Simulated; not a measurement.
# TiC/GaN/TaC: conductance against the thickness of the layer, part 6 of 7

Wanted: T(E), the conductance and its decay constant for TiC/GaN/TaC. The lower electrode is TiC rock salt(111), the upper one TaC rock salt(111); the barrier is GaN wurtzite(0001) (whole bilayers). In the first transport cell, after relaxation, the nearest pair of electrode and barrier is C–N at 3.14 Å, at a slant, too long for a bond, at the lower face and C–Ga at 2.52 Å, at a slant, at the upper one. A gap without bonds adds to the barrier. All share a net of side 3.062 Å, which strains the lower electrode by +0.0 %, the upper one by -3.3 % and the barrier by -4.9 %, against typed lattice constants near PBE's. The first steps treat the bulk electrodes alone.

PBE DFT, plane waves, PAW files (the session's first sound run).

So far. Step 9 (Conductance on a fine mesh, atomic planes in the …): G = 2.2e12 S/m² (1/G = 0.448 Ω µm²), 0.20 times the step before of this kind. The largest error estimate is 39 %, from the mesh across the current. In the worse lead the potential repeats within 24.2 meV, which the program lets pass, though it still puts 29 % of error on the junction's conductance through them. Step 11 (Fit against thickness): From the end points alone, β = ln(1.26e+14 / 2.23e+12) / 16.07 Å = 4.04 / 16.07 Å = 0.25 Å⁻¹.

**12. A check of the settings, 38 atoms: scf.algorithm = "density_mixing"**

This step: PBE DFT, plane waves, PAW files; ballistic transmission by layer matching between semi-infinite leads; changed: scf.algorithm = "density_mixing".

System of this step: TiC/GaN/TaC. The cell holds 38 atoms: 16 C, 7 Ti, 4 N, 4 Ga and 7 Ta. Cell: a = 3.062 Å, b = 3.062 Å, c = 62.603 Å, α = 90.0°, β = 90.0°, γ = 120.0°. Regions: left electrode, 15 atoms (8 C and 7 Ti); barrier, 8 atoms (4 N and 4 Ga); right electrode, 15 atoms (8 C and 7 Ta). Vacuum lies along c.

It is meant to test whether the numerical route changes the result or only the time. Where the input is shown as a difference, that is against the step before, not the twin.

The input, input.yaml:

```yaml
crystal:
  lattice:
    - [3.062, 0.0, 0.0]
    - [-1.531, 2.6517697864, 0.0]
    - [0.0, 0.0, 62.6029908949]
  atoms:
    - { symbol: C, position: [0.66666667, 0.33333333, 0.1118157439] }
    - { symbol: Ti, position: [0.0, 0.0, 0.131804399] }
    - { symbol: C, position: [0.33333333, 0.66666667, 0.1517930541] }
    - { symbol: Ti, position: [0.66666667, 0.33333333, 0.1717817092] }
    - { symbol: C, position: [0.0, 0.0, 0.1917703642] }
    - { symbol: Ti, position: [0.33333333, 0.66666667, 0.2117590193] }
    - { symbol: C, position: [0.66666667, 0.33333333, 0.2317476744] }
    - { symbol: Ti, position: [0.0, 0.0, 0.2517363294] }
    - { symbol: C, position: [0.33333333, 0.66666667, 0.2717249845] }
    - { symbol: Ti, position: [0.66666667, 0.33333333, 0.2917136396] }
    - { symbol: C, position: [0.0, 0.0, 0.3117022947] }
    - { symbol: Ti, position: [0.33333333, 0.66666667, 0.3316909497] }
    - { symbol: C, position: [0.66666667, 0.33333333, 0.3516796048] }
    - { symbol: Ti, position: [0.0, 0.0, 0.3716682599] }
    - { symbol: C, position: [0.33333333, 0.66666667, 0.385153436] }
    - { symbol: "N", position: [0.66666667, 0.33333333, 0.4266178114] }
    - { symbol: Ga, position: [0.0, 0.0, 0.4356298749] }
    - { symbol: "N", position: [0.0, 0.0, 0.4681869115] }
    - { symbol: Ga, position: [0.66666667, 0.33333333, 0.4792180489] }
    - { symbol: "N", position: [0.66666667, 0.33333333, 0.5109147157] }
    - { symbol: Ga, position: [0.0, 0.0, 0.52223399] }
    - { symbol: "N", position: [0.0, 0.0, 0.5537717869] }
    - { symbol: Ga, position: [0.66666667, 0.33333333, 0.56644778] }
    - { symbol: C, position: [0.0, 0.0, 0.5951906269] }
    - { symbol: Ta, position: [0.33333333, 0.66666667, 0.6133469765] }
    - { symbol: C, position: [0.66666667, 0.33333333, 0.6344883057] }
    - { symbol: Ta, position: [0.0, 0.0, 0.6556296349] }
    - { symbol: C, position: [0.33333333, 0.66666667, 0.6767709641] }
    - { symbol: Ta, position: [0.66666667, 0.33333333, 0.6979122933] }
    - { symbol: C, position: [0.0, 0.0, 0.7190536225] }
    - { symbol: Ta, position: [0.33333333, 0.66666667, 0.7401949517] }
    - { symbol: C, position: [0.66666667, 0.33333333, 0.7613362809] }
    - { symbol: Ta, position: [0.0, 0.0, 0.7824776101] }
    - { symbol: C, position: [0.33333333, 0.66666667, 0.8036189393] }
    - { symbol: Ta, position: [0.66666667, 0.33333333, 0.8247602685] }
    - { symbol: C, position: [0.0, 0.0, 0.8459015977] }
    - { symbol: Ta, position: [0.33333333, 0.66666667, 0.8670429269] }
    - { symbol: C, position: [0.66666667, 0.33333333, 0.8881842561] }
kpoints:
  mp_grid: { grid: [12, 12, 1] }
scf:
  occupations: { method: fermi_dirac, width: 0.1 }
  max_iter: 150
  algorithm: density_mixing
hamiltonian:
  xc: pbe
output:
  transmission:
    kmesh: [12, 12]
    e_range: [-4, 2]
    de: 0.1
    leads: [[6, 8], [30, 32]]
  dos: { projected: true, e_range: [-6, 5], de: 0.05 }
  write_potential: true
  write_density: true
  volumetric_format: npy
```

Started as:

```
> dft run input.yaml --threads 4 --pin off --max-ram 12288MiB --backend cpu --events-out ev --progress --plain --runs-dir out
```

Numbers of over 12 decimals in the logs are rounded to 6 here.

Output:

```text
[...]
Crystal: 38 atoms, lattice volume = 508.319 Å³
Basis set: ecut = 420 eV, 9857 PW (Γ)
Bands: 194, of which v1, the nominal top of the filled ones, is band 156 counted from 1 (155 counted from 0)
Symmetry: 6 space group operations
[...]
k-points: 19 of 144 (time reversal used)
[...]
SCF iter   1: F=—  HF=-107713.324907 eV  |F-HF|=—  |Δ(HF+E_count)|=         —  Δρ=1.59e-2  dr2=2.39e2  ethr=1.77e-3  ⟨swp⟩=7.0  Hψ=16840  notcnv=0  defer=52
[...]
SCF iter  12: F=-107712.734049 eV  HF=-107712.734049 eV  |F-HF|=2.05e-8  |Δ(HF+E_count)|=   1.48e-8  Δρ=1.49e-6  dr2=2.66e-8  ethr=3.22e-11  ⟨swp⟩=12.5  Hψ=10627  notcnv=0
SCF 1 converged in 12 iterations: F = -107712.734049 eV  dr2 = 2.66e-8
[...]
transmission: 108 of 1064 steps passed
transmission: 216 of 1064 steps passed
[...]
transmission: 1064 of 1064 steps passed
[...]
SCF converged after 12 iterations
Free energy (F): -107712.734049 eV
[...]
Internal energy: -107712.220353 eV  (E = F + TS)
E sigma→0 (E₀):  -107712.477201 eV
Entropy (-TS):   -0.513696 eV (-13.518 meV/atom)
Fermi energy:    10.685896 eV
[...]
--- Band table (eV; the first three rows and the last of 19) ---
  k-point 0: bands = [... 152 lower, 11.0170, 11.0170, 11.0748, 11.0748, 11.1625, 11.1625, 11.2078, 11.2097, ... 34 higher]
  k-point 1: bands = [... 152 lower, 10.7967, 10.9006, 11.0212, 11.0214, 11.1170, 11.1522, 11.2178, 11.2732, ... 34 higher]
  k-point 2: bands = [... 152 lower, 10.5679, 10.6220, 10.6250, 10.6449, 10.8170, 10.9421, 11.1374, 11.2039, ... 34 higher]
  k-point 18: bands = [... 152 lower, 10.4355, 10.4451, 10.4541, 11.0353, 11.7738, 11.7853, 11.7936, 12.2000, ... 34 higher]
--- Transmission ---
  basis      : 73 plane waves across, 56 finite elements along
  points     : 19, standing for a mesh of 12 x 12
[...]
channels       : 3.333333e-1 a spin
[...]
slowest decay  : 0.0640 /Å at (0.3333, 0.0833)
[...]
channels       : 1.208333e0 a spin
[...]
slowest decay  : 0.3231 /Å at (0.3333, 0.3333)
  junction   : crystal 0 to crystal 1, 15.86 to 46.21 Å
    transmission   : 4.044832e-2 a spin
[...]
```

Wall time 3.2 min (4 threads of Arm Neoverse V1, shared host); peak memory 3.5 GiB; 13 min of CPU time.

This step gave:

* free energy: -107712.7340 eV
* Fermi energy: 10.69 eV
* transmission at the Fermi level (a spin, zone mean): 0.04045
* channels of the lower lead: 0.3333
* channels of the upper lead: 1.208
* potential step in the lower lead: 24.1 meV
* potential step in the upper lead: 14.8 meV

One spin. The transmission, zone mean by energy, zero at the Fermi level:

```
energy (eV)  transmission, zone mean
      -4.00                   0.0774
      -3.80                   0.0523
      -3.70                   0.0984
      -3.50                    0.149
      -3.40                    0.148
      -3.30                    0.232
      -3.20                    0.138
      -3.00                    0.139
      -2.90                   0.0595
      -2.70                    0.128
      -2.50                   0.0873
      -2.40                   0.0612
      -2.20                   0.0892
      -2.10                    0.138
      -1.90                   0.0825
      -1.70                    0.137
      -1.60                    0.111
      -1.40                   0.0849
      -1.20                    0.137
      -1.10                   0.0365
      -0.90                   0.0425
      -0.80                   0.0317
      -0.60                   0.0252
      -0.40                   0.0135
      -0.30                   0.0163
      -0.10                   0.0328
       0.00                   0.0404
       0.10                   0.0452
       0.20                   0.0196
       0.40                  0.00353
       0.50                  0.00617
       0.70                  0.00139
       0.90                   5.4e-4
       1.00                   4.2e-4
       1.20                   3.0e-4
       1.40                   2.7e-4
       1.50                   3.1e-4
       1.70                  0.00145
       1.80                  0.00128
       2.00                  0.00142
```

One spin. Open channels, zone mean against energy, zero at the Fermi level:

```
energy (eV)  lower lead  upper lead
      -4.00        1.15        1.42
      -3.70       0.986        1.21
      -3.40       0.590           1
      -3.10        1.01       0.833
      -2.90        1.19       0.667
      -2.60        1.60       0.542
      -2.30        2.10       0.458
      -2.00        1.94       0.375
      -1.70        1.48       0.556
      -1.40        1.33       0.576
      -1.10       0.958       0.812
      -0.90       0.875       0.896
      -0.60       0.542       0.944
      -0.30       0.375           1
       0.00       0.333        1.21
       0.30         0.5        1.29
       0.60       0.583        1.33
       0.90       0.938        1.47
       1.10       0.965        1.76
       1.40       0.965        1.85
       1.70        1.43        1.68
       2.00        1.35        1.97
```

Transmission over k1 and k2. At 0.0000 eV from the Fermi level.

Values, 12 rows by 12 columns:
```
0.000 0.009 0.000 0.000 0.000 0.000 0.009 0.000 0.000 0.000 0.000 0.000
0.000 0.000 0.007 0.000 0.000 0.000 0.007 0.000 0.000 0.000 0.000 0.000
0.000 0.000 0.000 0.137 0.000 0.000 0.137 0.000 0.000 0.000 0.000 0.000
0.000 0.000 0.000 0.000 0.135 0.000 0.135 0.000 0.000 0.000 0.000 0.000
0.000 0.000 0.000 0.000 0.000 0.556 0.556 0.000 0.000 0.000 0.000 0.000
0.022 0.009 0.007 0.137 0.135 0.556 0.691 0.556 0.135 0.137 0.007 0.009
0.000 0.000 0.000 0.000 0.000 0.000 0.556 0.556 0.000 0.000 0.000 0.000
0.000 0.000 0.000 0.000 0.000 0.000 0.135 0.000 0.135 0.000 0.000 0.000
0.000 0.000 0.000 0.000 0.000 0.000 0.137 0.000 0.000 0.137 0.000 0.000
0.000 0.000 0.000 0.000 0.000 0.000 0.007 0.000 0.000 0.000 0.007 0.000
0.000 0.000 0.000 0.000 0.000 0.000 0.009 0.000 0.000 0.000 0.000 0.009
0.022 0.000 0.000 0.000 0.000 0.000 0.022 0.000 0.000 0.000 0.000 0.000
```
Columns: k1 (b1) from -0.5 to 0.417; rows upwards: k2 (b2) from -0.5 to 0.417.

Open channels of the lower lead over k1 and k2. At 0.0000 eV from the Fermi level.

Ten even steps from '0' (0.00) to '9' (3.00):
```
030000300000
003000300000
000300300000
000030300000
000009900000
333339993333
000000990000
000000303000
000000300300
000000300030
000000300003
300000300000
```
Columns: k1 (b1) from -0.5 to 0.417; rows upwards: k2 (b2) from -0.5 to 0.417.

Open channels of the upper lead over k1 and k2. At 0.0000 eV from the Fermi level.

Ten even steps from '_' (0.00) to '@' (3.00):
```
------****--------------
--------------------__--
****------------****----
--**----**--**----**----
----------****----------
--------****@@****------
------------****--------
------**----**--**----**
**----****------------**
----__------------------
----------------****----
------**----------**----
```
Columns: k1 (b1) from -0.5 to 0.417; rows upwards: k2 (b2) from -0.5 to 0.417.

Projected DOS an atom over height of the atomic layer and energy from the Fermi level. Layers: C Ti C Ti C Ti C Ti C Ti C Ti C Ti C N Ga N Ga N Ga N Ga C Ta C Ta C Ta C Ta C Ta C Ta C Ta C; projections on atoms miss part of the total, and the computed bands can run out at the top of the range; a column is the mean of 3 neighbouring layers, the last of those left over.

Values in states/eV, 22 rows by 13 columns, each cell a mean:
```
0.74 1.29 0.79 1.31 0.33 0.01 0.02 0.17 0.89 0.59 0.90 0.62 0.79
0.45 0.91 0.57 0.98 0.22 0.00 0.02 0.13 0.63 0.48 0.73 0.42 0.54
0.32 0.67 0.39 0.65 0.17 0.00 0.01 0.10 0.49 0.35 0.55 0.32 0.40
0.26 0.51 0.34 0.49 0.15 0.01 0.01 0.10 0.42 0.37 0.55 0.36 0.34
0.23 0.43 0.32 0.38 0.17 0.01 0.01 0.13 0.36 0.38 0.54 0.33 0.36
0.34 0.25 0.18 0.21 0.26 0.03 0.01 0.14 0.36 0.33 0.42 0.38 0.36
1.06 0.26 0.19 0.31 0.89 0.38 0.03 0.09 0.19 0.23 0.34 0.23 0.56
0.42 0.11 0.11 0.23 1.09 1.05 0.09 0.15 0.25 0.23 0.32 0.31 1.01
0.74 0.24 0.24 0.21 0.54 0.70 0.17 0.39 0.29 0.26 0.35 0.25 0.83
0.45 0.26 0.29 0.24 0.20 0.58 0.30 0.72 0.43 0.26 0.24 0.15 0.48
0.59 0.46 0.46 0.40 0.31 0.56 0.38 0.52 0.32 0.17 0.18 0.17 0.80
0.80 0.60 0.62 0.63 0.59 0.81 0.55 0.66 0.29 0.16 0.16 0.14 0.48
0.85 0.98 1.11 0.91 0.71 0.77 0.51 0.44 0.18 0.15 0.16 0.17 0.40
0.91 1.39 1.20 1.32 0.80 0.50 0.52 0.49 0.19 0.15 0.17 0.20 0.58
0.81 0.92 1.14 1.06 1.01 0.49 0.46 0.45 0.29 0.28 0.19 0.30 0.90
0.44 0.42 0.55 0.42 0.71 0.40 0.40 0.53 0.41 0.32 0.27 0.29 0.22
0.39 0.57 0.56 0.53 0.45 0.35 0.34 0.46 0.54 0.38 0.44 0.44 0.33
0.34 0.51 0.58 0.50 0.40 0.33 0.34 0.50 0.88 0.57 0.60 0.93 0.56
0.21 0.40 0.41 0.41 0.25 0.26 0.21 0.33 1.22 1.25 1.18 1.30 0.39
0.07 0.19 0.19 0.19 0.08 0.26 0.22 0.31 0.99 1.65 1.70 1.22 0.21
0.03 0.11 0.14 0.11 0.04 0.49 0.27 0.22 0.51 0.60 0.61 0.71 0.20
0.00 0.01 0.01 0.01 0.01 0.46 0.38 0.23 0.40 0.40 0.35 0.44 0.14
```
Columns: height of the atomic layer (Å) from 8.25 to 54.9 (not evenly spaced); rows upwards: energy from the Fermi level (eV) from -6 to 2.8.

The energy agrees with the twin's within 2e-6 eV and the result to the printed digits, after as many cycles: the change makes no difference here.

(Continued in part 7 of 7.)

[Logs are printed without paths, hosts, clocks, repeated set-up lines and the standing remarks that a program may print on its own settings, such as how far it seeks lower states.]

[Hosts, paths, dates, database ids (printed as entryN), source tags and the programs' standing remarks are cut or masked in the printed files.]
